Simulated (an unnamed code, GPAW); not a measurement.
# Photoemission of Si(111) with SH on 25 % of the top atoms and H on the rest, part 3 of 3

What would XPS and angle-resolved spectra of Si(111) with SH on 25 % of the top atoms and H on the rest look like?

The unnamed code and GPAW 26.7.0; DFT, PBE, plane-wave PAW, default files, scalar-relativistic (the session's first sound run).

So far, ionisation potential, upper face (eV): step 2 (relaxation) 4.93; step 3 (bands by layer) 4.93.

### 4. GPAW: core holes (continued)

From the valence-band maximum. Table of planar mean, electrostatic potential by z:

z (Å), planar mean, electrostatic potential (eV) and a bar from the least value:
```
      0.0        4.8 ##############################
      0.5        4.7 ##############################
      1.0        4.7 ##############################
      1.5        4.7 ##############################
      2.0        4.7 ##############################
      2.5        4.7 ##############################
      3.0        4.7 ##############################
      3.5        4.7 ##############################
      4.0        4.7 ##############################
      4.5        4.7 ##############################
      5.0        4.7 ##############################
      5.5        4.6 #############################
      6.0        4.5 #############################
      6.5        4.0 ############################
      7.0        2.3 #########################
      7.5        1.8 ########################
      8.0       -4.0 ##############
      8.5      -11.3 #
      9.0      -11.6 
      9.5       -7.6 #######
     10.0        0.1 #####################
     10.5        2.0 #########################
     11.0       -1.7 ##################
     11.5       -9.9 ###
     12.0      -11.4 #
     12.5      -10.0 ###
     13.0       -1.8 ##################
     13.5        2.0 #########################
     14.0        0.2 #####################
     14.5       -7.5 ########
     15.0      -11.8 
     15.5      -11.4 #
     16.0       -4.1 ##############
     16.5        1.8 ########################
     17.0        2.1 #########################
     17.5        0.9 #######################
     18.0        1.6 ########################
     18.5        4.1 #############################
     19.0        4.8 ##############################
     19.5        4.9 ##############################
     20.0        4.9 ##############################
     20.5        4.9 ##############################
     21.0        4.9 ##############################
     21.5        4.9 ##############################
     22.0        4.9 ##############################
     22.5        4.9 ##############################
     23.0        4.9 ##############################
     23.5        4.9 ##############################
     24.0        4.9 ##############################
     24.5        4.9 ##############################
```

Levels are total-energy differences with one electron taken from the core. The electron stays in the lowest empty state, so these are excitation energies, not binding energies. The hole's nearest image is 7.7 Å away, and the holes carry no spin, so absolute levels are rough.

| atom | region | shell | level (eV) | shift (eV) | j lines (eV) | doubts |
| --- | --- | --- | --- | --- | --- | --- |
| S2 | adsorbate | 2p | 164.53 | - | - | - |
| Si6 | layer 1 | 2p | 101.37 | +0.55 | - | - |
| Si9 | layer 1 | 2p | 100.98 | +0.16 | - | - |
| Si10 | layer 2 | 2p | 100.83 | +0.00 | - | - |

Levels of p, d and f shells are means over their two j lines, weighted by degeneracy; the splitting comes from the atom's own solve. Shifts count from the last listed atom of each element. With the electron kept in the cell, its attraction to the hole differs by site and enters these shifts.

The Si 2p lines of the listed atoms alone (other atoms of the cell aren't counted), as Gaussians 0.8 eV wide, no depth weighting. The intensity by Si 2p level; read off at these points:

Si 2p level (eV), intensity (%) and a bar:
```
     99.4          0 
     99.6          0 
     99.8          1 
    100.0          3 #
    100.2         10 ###
    100.4         29 #########
    100.6         58 #################
    100.8         86 ##########################
    101.0        100 ##############################
    101.2         92 ############################
    101.4         70 #####################
    101.6         44 #############
    101.8         22 #######
    102.0          8 ##
    102.2          2 #
    102.4          0 
    102.6          0 
    102.8          0
```

### 5. One cell, several programs

Same cell, functional and SCF mesh; potentials, basis and cutoffs are each program's own. Levels count from each run's own zero.

```
                             quantity  unnamed  GPAW
ionisation potential, upper face (eV)    4.93  4.92
                      level at K (eV)   -2.34     -
                      level at K (eV)   -2.27     -
                      level at K (eV)    2.26     -
                      level at K (eV)    2.50     -
                      level at Γ (eV)   -0.46     -
                      level at Γ (eV)   -0.43     -
                      level at Γ (eV)   -0.02     -
                      level at Γ (eV)    0.00     -
                      level at M (eV)   -1.31     -
                      level at M (eV)    1.11     -
                      level at M (eV)    1.11     -
                      level at M (eV)    1.72     -
```

### 6. Outcome

* ionisation potential: 4.93 eV (upper face; lower face 4.67 eV)
* electron affinity (Kohn–Sham): 3.82 eV (slab's lowest empty level against the upper vacuum)
* Si core shifts among the listed atoms, from the last listed one: +0.00 to +0.55 eV

What this shows: The valence top of Si(111) with SH on 25 % of the top atoms and H on the rest lies 4.93 eV (upper face; lower face 4.67 eV) below the vacuum and the lowest empty level 3.82 eV below the vacuum of the upper face. Only the strongest levels a point were stored, too few to count surface states. The upper face's value lies 0.25 eV above that of the hydrogen-covered lower face; the difference is the dipole step of the groups. Core shifts: Si +0.00 to +0.55 eV. Among the sites run, the most bound Si 2p level is that of Si6 (layer 1), bonded to 3 Si and 1 S; the least bound, 0.55 eV shallower, that of Si10 (layer 2), bonded to 4 Si. That is the order that electronegative neighbours give as a rule, though screening of the hole enters too. These are excitation energies with the electron kept in the cell, so its attraction to the hole, which differs by site, enters the order. At 21.2 eV the valence spectrum has its highest listed peaks within 10.8 eV at 1.3 eV (S 3p), 2.8 eV (mixed, H 1s leading), 3.7 eV (H 1s), 5.6 eV (H 1s) and 6.5 eV (H 1s). At 1486.7 eV the valence spectrum has its highest listed peaks within 13 eV at 2.4 eV (Si 3p), 3.5 eV (mixed, Si 3p leading), 5.9 eV (Si 3s), 6.6 eV (Si 3s) and 9.1 eV (Si 3s). The shell named is the one with most of the intensity, cross sections included, not always the one with most states there. In the main run, from 1486.7 eV towards hard X-rays the Si 3s share grows by 24 points, as its cross section falls more slowly with photon energy than those of the shells it gains on. The plane-wave programs agree on the ionisation potential, upper face to 0.01 eV. The spectra rest on a 3×3×1 mesh, so closely spaced maxima can be ripples of the mesh. The slab's own atoms span 7.1 Å, so bulk bands appear as a few quantum-well levels, and states of the two faces can mix. The affinity uses the Kohn–Sham gap, which is too small, so the true affinity is lower and the true ionisation potential usually higher.

What the underlying runs cost (PBE, Si24H8S, 33 atoms, k-mesh 3×3×1), on shared hosts:

| program | run | cutoff | hardware | wall time |
| --- | --- | --- | --- | --- |
| unnamed code | SCF, states at listed k-points and DOS | 420 eV | 8 threads of Arm Neoverse V2 | 2.2 min |

[Logs are printed without paths, hosts, clocks, repeated set-up lines and the standing remarks that a program may print on its own settings, such as how far it seeks lower states.]

[Hosts, paths, dates, database ids (printed as entryN), source tags and the programs' standing remarks are cut or masked in the printed files.]

[Maps of the electrostatic potential energy from the unnamed code leave out the sawtooth potential of an applied field or a dipole correction, so their vacuum need not be flat; work functions include it.]
